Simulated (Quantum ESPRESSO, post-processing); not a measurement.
# 1T-ZrS2, 1 layer: a series in the share of short-range exact exchange, part 3 of 3

What law, if any, do the results for 1T-ZrS2, 1 layer follow against the share of short-range exact exchange?

Quantum ESPRESSO 7.5; plane-wave DFT, PBE, SG15 norm-conserving pseudopotentials.

So far. Step 2 (Relaxing cell and ions of the reference):  The last row is no step: it is a fresh SCF in the final cell with a new plane-wave basis, -0 meV from the row before.

### Step 6. Ground state, 0.3

Level of this step: plane-wave DFT, screened hybrid with 0.3 exact exchange, SG15 norm-conserving pseudopotentials (Quantum ESPRESSO 7.5). input_dft overrides the functional of the files.

Input file m5.scf.in:

```
&control
  prefix = 'm5.scf'
  outdir = './out'
  pseudo_dir = './pseudo'
  calculation = 'scf'
  tprnfor = .true.
/
&system
  ibrav = 0
  nat = 3
  ntyp = 2
  ecutwfc = 60
  ecutrho = 240
  occupations = 'fixed'
  nbnd = 15
  input_dft = 'hse'
  exx_fraction = 0.3
  nqx1 = 3
  nqx2 = 3
  nqx3 = 1
  ecutfock = 60
/
&electrons
  conv_thr = 1e-08
  mixing_beta = 0.6
  electron_maxstep = 120
/
ATOMIC_SPECIES
  S   32.0600  S_ONCV_PBE-1.2.upf
  Zr  91.2240  Zr_ONCV_PBE-1.2.upf
CELL_PARAMETERS angstrom
  3.68422811400000 0.00000000000000 0.00000000000000
  -1.84211405700000 3.19063514000000 0.00000000000000
  0.00000000000000 0.00000000000000 18.15080413000000
ATOMIC_POSITIONS crystal
  S   0.666666666700 0.333333333300 0.420246605100
  Zr  0.000000000000 0.000000000000 0.500000000000
  S   0.333333333300 0.666666666700 0.579753394900
K_POINTS automatic
  9 9 1 0 0 0
```

Launch:

```bash
OMP_NUM_THREADS=1 mpirun -n 4 pw.x -nk 4 -in m5.scf.in > m5.scf.out
```

Log:

```text
[banner, memory and clock lines left out]
Program PWSCF v.7.5 starts
[...]
Message from routine setup:
[...]
number of electrons       =        24.00
     number of Kohn-Sham states=           15
     kinetic-energy cutoff     =      60.0000  Ry
     charge density cutoff     =     240.0000  Ry
[...]
number of k points=    12
[...]
Dense  grid:    90397 G-vectors     FFT dimensions: (  36,  36, 180)
[...]
negative rho (up, down):  2.489E-04 0.000E+00
     Starting wfcs are random
[...]
estimated scf accuracy    <       0.29643355 Ry
[...]
estimated scf accuracy    <       0.62740448 Ry
[...]
estimated scf accuracy    <       0.01668865 Ry
[...]
estimated scf accuracy    <       0.00325226 Ry
[...]
estimated scf accuracy    <       0.00020254 Ry
[...]
estimated scf accuracy    <       0.00000621 Ry
[...]
estimated scf accuracy    <       0.00000012 Ry
[...]
estimated scf accuracy    <       0.00000011 Ry
[...]
estimated scf accuracy    <       0.00000003 Ry
[...]
highest occupied, lowest unoccupied level (ev):    -2.1896   -0.9660
!    total energy              =    -136.12420754 Ry
     estimated scf accuracy    <          7.9E-09 Ry
     convergence has been achieved in  10 iterations
[...]
estimated scf accuracy    <       0.01312223 Ry
[...]
estimated scf accuracy    <       0.01326423 Ry
[...]
estimated scf accuracy    <       0.00006857 Ry
[...]
estimated scf accuracy    <       0.00004761 Ry
[...]
estimated scf accuracy    <       0.00000022 Ry
[...]
estimated scf accuracy    <       0.00000009 Ry
[...]
estimated scf accuracy    <       0.00000001 Ry
[...]
highest occupied, lowest unoccupied level (ev):    -2.9659   -0.6834
!    total energy              =    -136.11980151 Ry
     estimated scf accuracy    <          1.6E-09 Ry
     convergence has been achieved in   8 iterations
[...]
estimated scf accuracy    <       0.00017459 Ry
[...]
estimated scf accuracy    <       0.00013145 Ry
[...]
estimated scf accuracy    <       0.00000202 Ry
[...]
estimated scf accuracy    <       0.00000039 Ry
[...]
highest occupied, lowest unoccupied level (ev):    -2.9933   -0.6727
!    total energy              =    -136.12116752 Ry
     estimated scf accuracy    <          4.7E-09 Ry
     convergence has been achieved in   5 iterations
[...]
estimated scf accuracy    <       0.00000502 Ry
[...]
estimated scf accuracy    <       0.00000333 Ry
[...]
estimated scf accuracy    <       0.00000008 Ry
[...]
estimated scf accuracy    <       0.00000001 Ry
[...]
highest occupied, lowest unoccupied level (ev):    -2.9960   -0.6711
!    total energy              =    -136.12121030 Ry
     estimated scf accuracy    <          1.5E-10 Ry
     convergence has been achieved in   5 iterations
[...]
estimated scf accuracy    <       0.00000020 Ry
[...]
estimated scf accuracy    <       0.00000013 Ry
[...]
highest occupied, lowest unoccupied level (ev):    -2.9963   -0.6709
!    total energy              =    -136.12121209 Ry
     estimated scf accuracy    <          3.1E-09 Ry
     convergence has been achieved in   3 iterations
[...]
highest occupied, lowest unoccupied level (ev):    -2.9969   -0.6712
!    total energy              =    -136.12121218 Ry
     estimated scf accuracy    <          9.1E-09 Ry
     convergence has been achieved in   1 iterations
[...]
!!   total energy              =    -136.12121219 Ry
[...]
Total force =     0.012835     Total SCF correction =     0.000135
[...]
```

It took 72 s on 4 MPI ranks of Arm Neoverse V1, shared host; peak memory 3 GiB; 4.8 min of CPU time.

Numbers from this step:

| Item | Value |
| --- | --- |
| free energy | -1852.0234 eV |
| valence top, on the run's zero | -2.997 eV |
| conduction bottom, on the run's zero | -0.6712 eV |
| gap by band count | 2.326 eV |

### Step 7. Self-consistent run, 0.4

Level of this step: plane-wave DFT, screened hybrid with 0.4 exact exchange, SG15 norm-conserving pseudopotentials (Quantum ESPRESSO 7.5). input_dft overrides the functional of the files.

m6.scf.in is the input of step 6 with these lines changed:

```diff
@@ -1,3 +1,3 @@
 &control
-  prefix = 'm5.scf'
+  prefix = 'm6.scf'
   outdir = './out'
@@ -16,3 +16,3 @@
   input_dft = 'hse'
-  exx_fraction = 0.3
+  exx_fraction = 0.4
   nqx1 = 3
```

Launch:

```bash
OMP_NUM_THREADS=1 mpirun -n 4 pw.x -nk 4 -in m6.scf.in > m6.scf.out
```

Log:

```text
[banner, memory and clock lines left out]
Program PWSCF v.7.5 starts
[...]
Message from routine setup:
[...]
number of electrons       =        24.00
     number of Kohn-Sham states=           15
     kinetic-energy cutoff     =      60.0000  Ry
     charge density cutoff     =     240.0000  Ry
[...]
number of k points=    12
[...]
Dense  grid:    90397 G-vectors     FFT dimensions: (  36,  36, 180)
[...]
negative rho (up, down):  2.489E-04 0.000E+00
     Starting wfcs are random
[...]
estimated scf accuracy    <       0.29643355 Ry
[...]
estimated scf accuracy    <       0.62740448 Ry
[...]
estimated scf accuracy    <       0.01668865 Ry
[...]
estimated scf accuracy    <       0.00325226 Ry
[...]
estimated scf accuracy    <       0.00020254 Ry
[...]
estimated scf accuracy    <       0.00000621 Ry
[...]
estimated scf accuracy    <       0.00000012 Ry
[...]
estimated scf accuracy    <       0.00000011 Ry
[...]
estimated scf accuracy    <       0.00000003 Ry
[...]
highest occupied, lowest unoccupied level (ev):    -2.1896   -0.9660
!    total energy              =    -136.12420754 Ry
     estimated scf accuracy    <          7.9E-09 Ry
     convergence has been achieved in  10 iterations
[...]
estimated scf accuracy    <       0.01844640 Ry
[...]
estimated scf accuracy    <       0.01437538 Ry
[...]
estimated scf accuracy    <       0.00007735 Ry
[...]
estimated scf accuracy    <       0.00003812 Ry
[...]
estimated scf accuracy    <       0.00000024 Ry
[...]
estimated scf accuracy    <       0.00000006 Ry
[...]
highest occupied, lowest unoccupied level (ev):    -3.2260   -0.5778
!    total energy              =    -136.12128682 Ry
     estimated scf accuracy    <          3.1E-09 Ry
     convergence has been achieved in   7 iterations
[...]
estimated scf accuracy    <       0.00038291 Ry
[...]
estimated scf accuracy    <       0.00021852 Ry
[...]
estimated scf accuracy    <       0.00000416 Ry
[...]
estimated scf accuracy    <       0.00000049 Ry
[...]
highest occupied, lowest unoccupied level (ev):    -3.2726   -0.5579
!    total energy              =    -136.12422039 Ry
     estimated scf accuracy    <          6.6E-09 Ry
     convergence has been achieved in   5 iterations
[...]
estimated scf accuracy    <       0.00001620 Ry
[...]
estimated scf accuracy    <       0.00000758 Ry
[...]
estimated scf accuracy    <       0.00000026 Ry
[...]
estimated scf accuracy    <       0.00000002 Ry
[...]
highest occupied, lowest unoccupied level (ev):    -3.2787   -0.5547
!    total energy              =    -136.12436057 Ry
     estimated scf accuracy    <          6.8E-10 Ry
     convergence has been achieved in   5 iterations
[...]
estimated scf accuracy    <       0.00000097 Ry
[...]
estimated scf accuracy    <       0.00000044 Ry
[...]
estimated scf accuracy    <       0.00000002 Ry
[...]
highest occupied, lowest unoccupied level (ev):    -3.2799   -0.5547
!    total energy              =    -136.12436942 Ry
     estimated scf accuracy    <          9.8E-10 Ry
     convergence has been achieved in   4 iterations
[...]
estimated scf accuracy    <       0.00000007 Ry
[...]
estimated scf accuracy    <       0.00000003 Ry
[...]
highest occupied, lowest unoccupied level (ev):    -3.2800   -0.5548
!    total energy              =    -136.12437011 Ry
     estimated scf accuracy    <          1.2E-09 Ry
     convergence has been achieved in   3 iterations
[...]
highest occupied, lowest unoccupied level (ev):    -3.2804   -0.5551
!    total energy              =    -136.12437017 Ry
     estimated scf accuracy    <          4.5E-09 Ry
     convergence has been achieved in   1 iterations
[...]
!!   total energy              =    -136.12437018 Ry
[...]
Total force =     0.017254     Total SCF correction =     0.000083
[...]
```

Run time: 80 s. Hardware: 4 MPI ranks; peak memory 3 GiB; 5.3 min of CPU time.

This step gave:

| Property | Result |
| --- | --- |
| free energy | -1852.0664 eV |
| valence top, on the run's zero | -3.280 eV |
| conduction bottom, on the run's zero | -0.5551 eV |
| gap by band count | 2.725 eV |

### Step 8. The series side by side

The series in one table:

```tsv
the share of short-range exact exchange (0.25 is HSE06, 0 is PBE)	gap on the mesh (eV)	vacuum level over the valence top (eV)
0	1.224	6.468
0.1	1.573	6.745
0.15	1.755	6.886
0.2	1.941	7.029
0.25	2.131	7.174
0.3	2.326	7.321
0.4	2.725	7.618
```

### Step 9. By hand

A line through all members has gap = 1.202 + 3.756 α eV and misses single members by up to 0.021 eV; a gap of 1.72 eV, 0.5 above the first member's, would need α = (1.72 − 1.202)/3.756 = 0.14.

### Step 10. What came out

- gap at a share of 0.25 (HSE06): 2.13 eV
- gap on the mesh, at 0 and at 0.4: 1.22, 2.73 eV
- vacuum level over the valence top, at 0 and at 0.4: 6.47, 7.62 eV

The series holds 7 members; gap at a share of 0.25 (HSE06): 2.13 eV. From 0 to 0.4 the gap on the mesh rises from 1.22 to 2.73 eV. From 0 to 0.4 the vacuum level over the valence top rises from 6.47 to 7.62 eV. The valence top sinks by 2.88 eV and the gap opens by 3.76 eV per unit share, so the valence top carries 77 % of the opening. Gaps are those of the mesh; no spin-orbit coupling; the q mesh was not tested; the geometry stays that of PBE.

[Logs are printed without paths, hosts, clocks, repeated set-up lines and the standing remarks that a program may print on its own settings, such as how far it seeks lower states.]

[Hosts, paths, dates, database ids (printed as entryN), source tags and the programs' standing remarks are cut or masked in the printed files.]

[Maps of the electrostatic potential energy from the unnamed code leave out the sawtooth potential of an applied field or a dipole correction, so their vacuum need not be flat; planar profiles and work functions include it.]
